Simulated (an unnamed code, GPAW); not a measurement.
# KTlSO (model structure): optical spectrum from first principles, part 2 of 3

Aim: the dielectric function of KTlSO (model structure), and the optical constants that follow from it. The structure is a model built here, which may or may not match a known phase. It was built so: 1 of the 2 O atoms of the cell replaced by S in the R-3m structure of KTlO2. The cell is first relaxed with the unnamed code.

GPAW 26.7.0; DFT, revPBE, plane-wave PAW (GPAW data sets), scalar-relativistic, RPA, optical limit.

So far: The starting structure; Relaxation.

## 3. Ground state

First the ground state: is it a metal or has it a gap?

This step: DFT, revPBE, plane-wave PAW (GPAW data sets), scalar-relativistic, ground state (GPAW 26.7.0).

gs.py reads:

```python
from ase import Atoms
from ase.dft.bandgap import bandgap
from gpaw import GPAW, PW, FermiDirac

atoms = Atoms(['Tl', 'K', 'S', 'O'],
              cell=[[1.915668868710, 1.106011937011, 6.905417393803],
                    [-1.915668868710, 1.106011937011, 6.905417393803],
                    [0.000000000000, -2.212023874072, 6.905417393795]],
              scaled_positions=[[0.009820119600, 0.009820119600, 0.009820119600],
                                [0.485553760900, 0.485553760900, 0.485553760900],
                                [0.269445842400, 0.269445842400, 0.269445842400],
                                [0.735180277200, 0.735180277200, 0.735180277200]],
              pbc=[True, True, True])
atoms.calc = GPAW(mode=PW(450), xc='revPBE', kpts={'size': (7, 7, 7), 'gamma': True},
                  occupations=FermiDirac(0.05), maxiter=150, txt='gs.txt')
print('energy (eV)', atoms.get_potential_energy())
print('Fermi level (eV)', atoms.calc.get_fermi_level())
print('valence electrons', atoms.calc.get_number_of_electrons())
print('gap (eV)', bandgap(atoms.calc, output=None)[0])
print('direct gap (eV)', bandgap(atoms.calc, direct=True, output=None)[0])
atoms.calc.write('gs.gpw')
```

Launch:

```bash
OMP_NUM_THREADS=1 python gs.py
```

Numbers of over 12 decimals in the logs are rounded to 6 here.

What it wrote:

```text
__  _  _
 | _ |_)|_||  |
 |__||  | ||/\| - 26.7.0

Versions:
  Python: 3.12.14
  ASE:    3.29.0
  Numpy:  2.5.5
  Scipy:  1.18.1
  Libxc:  7.0.0

Input parameters:
  mode=PW(ecut=450.000000),
  kpts=MonkhorstPack(size=(7, 7, 7), gamma=True),
  maxiter=150,
  occupations=Occupations(name='fermi-dirac', width=0.05, fixmagmom=False),
  xc=XC(name='revPBE')

Diagonalizing LCAO Hamiltonian
Converting LCAO to pw mode

       O

       K

       S

       Tl

Atoms  # Å, Bohr magnetons
|   | symbol |         x |         y |         z |    initial magnetic moments |
| 0 |     Tl |  0.000000 | -0.000000 |  0.203436 | ( 0.0000,  0.0000,  0.0000) |
| 1 |      K | -0.000000 | -0.000000 | 10.058854 | ( 0.0000,  0.0000,  0.0000) |
| 2 |      S | -0.000000 | -0.000000 |  5.581908 | ( 0.0000,  0.0000,  0.0000) |
| 3 |      O |  0.000000 | -0.000000 | 15.230180 | ( 0.0000,  0.0000,  0.0000) |

Unit cell  # Å
| periodic |         x |         y |        z |  lengths |    angles |
|      yes |  1.915669 |  1.106012 | 6.905417 | 7.251058 | 30.637851 |
|      yes | -1.915669 |  1.106012 | 6.905417 | 7.251058 | 30.637851 |
|      yes |  0.000000 | -2.212024 | 6.905417 | 7.251058 | 30.637851 |

Number of symmetries: 6
Symmetry operations  # r_c * U_cc + t_c -> r_c
|   | kind |            matrix            |
| 0 |  E   |  1, 0, 0,  0, 1, 0,  0, 0, 1 |
| 1 |  σ   |  1, 0, 0,  0, 0, 1,  0, 1, 0 |
| 2 |  σ   |  0, 1, 0,  1, 0, 0,  0, 0, 1 |
| 3 |  C3  |  0, 1, 0,  0, 0, 1,  1, 0, 0 |
| 4 |  C3  |  0, 0, 1,  1, 0, 0,  0, 1, 0 |
| 5 |  σ   |  0, 0, 1,  0, 1, 0,  1, 0, 0 |

BZ-sampling:
  Number of BZ points: 343
  Number of IBZ points: 44

  Monkhorst-Pack size: [7, 7, 7]
  Monkhorst-Pack shift: [0, 0, 0]

K-points  # in reciprocal-cell coordinates
|     |                                coordinates |     weight |
|   0 | (  0.00000000,   0.00000000,   0.00000000) | 0.00291545 |
|   1 | (  0.14285714,   0.00000000,  -0.14285714) | 0.01749271 |
|   2 | (  0.14285714,   0.00000000,   0.00000000) | 0.01749271 |
|   3 | (  0.14285714,   0.14285714,  -0.14285714) | 0.01749271 |
|   4 | (  0.14285714,   0.14285714,   0.00000000) | 0.01749271 |
|   5 | (  0.14285714,   0.14285714,   0.14285714) | 0.00583090 |
|   6 | (  0.28571429,  -0.14285714,  -0.14285714) | 0.01749271 |
|   7 | (  0.28571429,   0.00000000,  -0.28571429) | 0.01749271 |
|   8 | (  0.28571429,   0.00000000,  -0.14285714) | 0.03498542 |
|   9 | (  0.28571429,   0.00000000,   0.00000000) | 0.01749271 |
| ... |                                            |            |
|  43 | (  0.42857143,   0.42857143,   0.42857143) | 0.00583090 |

Plane wave coefficients: 1947
Cutoff: 450.000000 eV

Spin-components: 1 (collinear spins)
Bands:           22
Projectors:      21
Spin-degeneracy: 2
Datatype:        complex128

Parallelization:
  kpt:    1
  domain: 1
  band:   1

Density:
  Valence electrons: 34.0
  Components: 1
  Grid points: [36 36 36]
  Charge: 0.0  # |e|

Potential:
  Grid points: [36 36 36]

species:
  Tl:
    name:    Thallium
    id:
    Z:       81.0
    valence: 13
    core:    68
    charge:  0.0  # [|e|]
    compensation charges:
      type: gauss
      rc: 0.38  # [Å]
      lmax: 2
    cutoffs:
      filter: 2.11  # [Å]
      core: 2.55  # [Å]
    projectors
    | kind |    occ | energy [eV] | rcut [Å] |
    |   6s |  2.000 |      -9.422 |    1.212 |
    |   6p |  1.000 |      -2.297 |    1.270 |
    |   5d | 10.000 |     -15.492 |    1.191 |
    |    s |        |      17.789 |    1.212 |
    |    p |        |      24.914 |    1.270 |
    |    d |        |      11.720 |    1.191 |

    Using partial waves for Tl as LCAO basis

  K:
    name:    Potassium
    id:
    Z:       19.0
    valence: 9
    core:    10
    charge:  0.0  # [|e|]
    compensation charges:
      type: gauss
      rc: 0.35  # [Å]
      lmax: 2
    cutoffs:
      filter: 1.91  # [Å]
      core: 1.27  # [Å]
    projectors
    | kind |    occ | energy [eV] | rcut [Å] |
    |   3s |  2.000 |     -35.397 |    1.122 |
    |   4s |  1.000 |      -2.275 |    1.122 |
    |   3p |  6.000 |     -18.838 |    1.106 |
    |    p |        |       8.373 |    1.106 |
    |    d |        |       0.000 |    0.937 |

    Using partial waves for K as LCAO basis

  S:
    name:    Sulfur
    id:
    Z:       16.0
    valence: 6
    core:    10
    charge:  0.0  # [|e|]
    compensation charges:
      type: gauss
      rc: 0.24  # [Å]
      lmax: 2
    cutoffs:
      filter: 1.77  # [Å]
      core: 1.66  # [Å]
    projectors
    | kind |    occ | energy [eV] | rcut [Å] |
    |   3s |  2.000 |     -17.230 |    0.974 |
    |   3p |  4.000 |      -6.978 |    0.979 |
    |    s |        |       9.981 |    0.974 |
    |    p |        |      20.234 |    0.979 |
    |    d |        |       0.000 |    0.900 |

    Using partial waves for S as LCAO basis

  O:
    name:    Oxygen
    id:
    Z:       8.0
    valence: 6
    core:    2
    charge:  0.0  # [|e|]
    compensation charges:
      type: gauss
      rc: 0.21  # [Å]
      lmax: 2
    cutoffs:
      filter: 1.17  # [Å]
      core: 0.83  # [Å]
    projectors
    | kind |    occ | energy [eV] | rcut [Å] |
    |   2s |  2.000 |     -23.998 |    0.688 |
    |   2p |  4.000 |      -8.969 |    0.598 |
    |    s |        |       3.214 |    0.688 |
    |    p |        |      18.243 |    0.598 |
    |    d |        |       0.000 |    0.619 |

    Using partial waves for O as LCAO basis

Reference energy: -579344.203701  # eV

eigensolver:
  PPCG
  Converge bands: occupied
  niter=2

density mixing:
  MSR1-Mixer
  Pratt-step length: 0.05
  Maximum mixing coefficient: 0.75
  Old densities: 10
  SVD Regularization: 0.005
  Good broyden scale: 1.0
  Trust region scale: 1.0
  Backstep threshold: 4.0
  History deletion threshold: 6.0
  Fourier metric: weight=20.0, sigma=0.015

occupation numbers:
  Fermi-Dirac:
    width: 0.0500  # eV

poisson solver:
  ecut: 3600.000000  # eV

xc functional:
  name: revPBE with 2 nearest neighbor stencil

convergence criteria:
- Maximum [total energy] change in last 3 cyles: 0.0005 eV / valence electron
- Maximum integral of absolute [dens]ity change: 0.0001 electrons / valence electron
- Maximum integral of absolute [eigenst]ate change: 4e-08 eV^2 / valence electron
maximum number of iterations: 150

SCF iterations
|iter     |      energy | eigst |  dens |
|iter:   1||  -15.857535 | -0.26 |       |
|iter:   2||  -15.197047 | -1.71 | -1.05 |
|iter:   3||  -13.888596 | -0.95 | -1.10 |
|iter:   4||  -13.874985 | -2.18 | -1.48 |
|iter:   5||  -13.870949 | -2.33 | -1.67 |
|iter:   6||  -13.865509c| -2.94 | -1.93 |
|iter:   7||  -13.866285c| -4.39 | -2.63 |
|iter:   8||  -13.866508c| -5.06 | -3.04 |
|iter:   9||  -13.866539c| -6.25 | -3.59 |
|iter:  10||  -13.866543c| -7.07 | -4.19c|
|iter:  11||  -13.866543c| -8.04c| -4.72c|

Converged in 11 steps
Energy contributions relative to reference atoms: (reference = -579344.203701)

Energy contributions:
  Kinetic:          14.204125
  Coulomb:         -10.739730
  Zero:             -0.698036
  External:          0.000000
  Xc:              -16.632610
  Entropy:          -0.000583
  Spinorbit:         0.000000
  ----------------------------
  Free energy:     -13.866835
  Extrapolated:    -13.866543

dipole moment: (0.000000, 0.000000, -89.235031)  # |e|*Ang

Fermi level: 4.348
Eigenvalues  # (at kpt = [0.000, 0.000, 0.000])
| band index |      eig [eV] | occ [0-2] |
|          0 |       -25.200 |     2.000 |
|        ... |               |           |
|          9 |        -6.082 |     2.000 |
|         10 |        -6.082 |     2.000 |
|         11 |        -0.430 |     2.000 |
|         12 |         2.970 |     2.000 |
|         13 |         2.971 |     2.000 |
|         14 |         3.324 |     2.000 |
|         15 |         4.101 |     1.986 |
|         16 |         4.101 |     1.986 |
|         17 |         4.411 |     0.441 |
|         18 |         8.461 |     0.000 |
|         19 |         9.600 |     0.000 |
|         20 |        11.558 |     0.000 |
|         21 |        11.559 |     0.000 |

Gap: 0.270 eV
Transition (v -> c):
  (s=0, k=43, n=16, [0.43, 0.43, 0.43]) -> (s=0, k=0, n=17, [0.00, 0.00, 0.00])
Direct/indirect transitions are different
Direct gap: 0.310 eV
Transition at: (s=0, k=0, n=16, [0.00, 0.00, 0.00])

--- standard output ---
energy (eV) -13.866543
Fermi level (eV) 4.348066
valence electrons 34.0
gap (eV) 0.269665
direct gap (eV) 0.309868
```

Numbers from this step:

```
energy                 : -13.87 eV
Fermi energy           : 4.348 eV
gap on the k-mesh      : 0.2697 eV
direct gap on the mesh : 0.3099 eV
electrons              : 34
```

There is a gap, 0.27 eV on this mesh (points off the mesh can give less), so no carriers' term is needed.

## 4. Bands for the response

The response needs many more empty bands than the density does.

This step: DFT, revPBE, plane-wave PAW (GPAW data sets), scalar-relativistic, bands at fixed density (GPAW 26.7.0).

nscf.py reads:

```python
from ase.dft.bandgap import bandgap
from gpaw import GPAW, FermiDirac

calc = GPAW('gs.gpw').fixed_density(kpts={'size': (8, 8, 8), 'gamma': True}, nbands=65, convergence={'bands': 59},
                                    occupations=FermiDirac(0.001), txt='nscf.txt')
print('gap (eV)', bandgap(calc, output=None)[0])
print('direct gap (eV)', bandgap(calc, direct=True, output=None)[0])
print('top band over the Fermi level (eV)', min(calc.get_eigenvalues(kpt=k)[58] for k in range(len(calc.get_ibz_k_points()))) - calc.get_fermi_level())
calc.write('full.gpw', mode='all')
```

Launch:

```bash
OMP_NUM_THREADS=1 python nscf.py
```

What it wrote:

```text
Diagonalizing LCAO Hamiltonian
Converting LCAO to pw mode
convergence criteria:
- Maximum integral of absolute [eigenst]ate change: 4e-08 eV^2 / valence electron
maximum number of iterations: 150

SCF iterations
|iter     |      energy | eigst |  dens |
|iter:   1||             | +3.53 |       |
|iter:   2||             | +2.32 |       |
|iter:   3||             | +1.16 |       |
|iter:   4||             | -0.06 |       |
|iter:   5||             | -0.92 |       |
|iter:   6||             | -1.81 |       |
|iter:   7||             | -2.50 |       |
|iter:   8||             | -3.32 |       |
|iter:   9||             | -4.02 |       |
|iter:  10||             | -4.82 |       |
|iter:  11||             | -5.51 |       |
|iter:  12||             | -6.31 |       |
|iter:  13||             | -6.91 |       |
|iter:  14||             | -7.27 |       |
|iter:  15||             | -7.60c|       |
SCF steps: 15
  __  _  _
 | _ |_)|_||  |
 |__||  | ||/\| - 26.7.0

Versions:
  Python: 3.12.14
  ASE:    3.29.0
  Numpy:  2.5.5
  Scipy:  1.18.1
  Libxc:  7.0.0

Input parameters:
  mode=PW(ecut=450.000000),
  convergence={'bands': 59},
  gpts=array([36, 36, 36]),
  kpts=MonkhorstPack(size=(8, 8, 8), gamma=True),
  maxiter=150,
  nbands=65,
  occupations=Occupations(name='fermi-dirac', width=0.001, fixmagmom=False),
  parallel={},
  xc=XC(name='revPBE')

--- standard output ---
gap (eV) 0.267884
direct gap (eV) 0.309868
top band over the Fermi level (eV) 29.081321
```

This step gave:

```
gap on the k-mesh : 0.2679 eV
```

[end of part 2 of 3]

[Machine, clock and banner lines and Python warnings are left out of the logs.]

[Logs are printed without paths, hosts, clocks, repeated set-up lines and the standing remarks that a program may print on its own settings, such as how far it seeks lower states.]

[Hosts, paths, dates, database ids (printed as entryN), source tags and the programs' standing remarks are cut or masked in the printed files.]
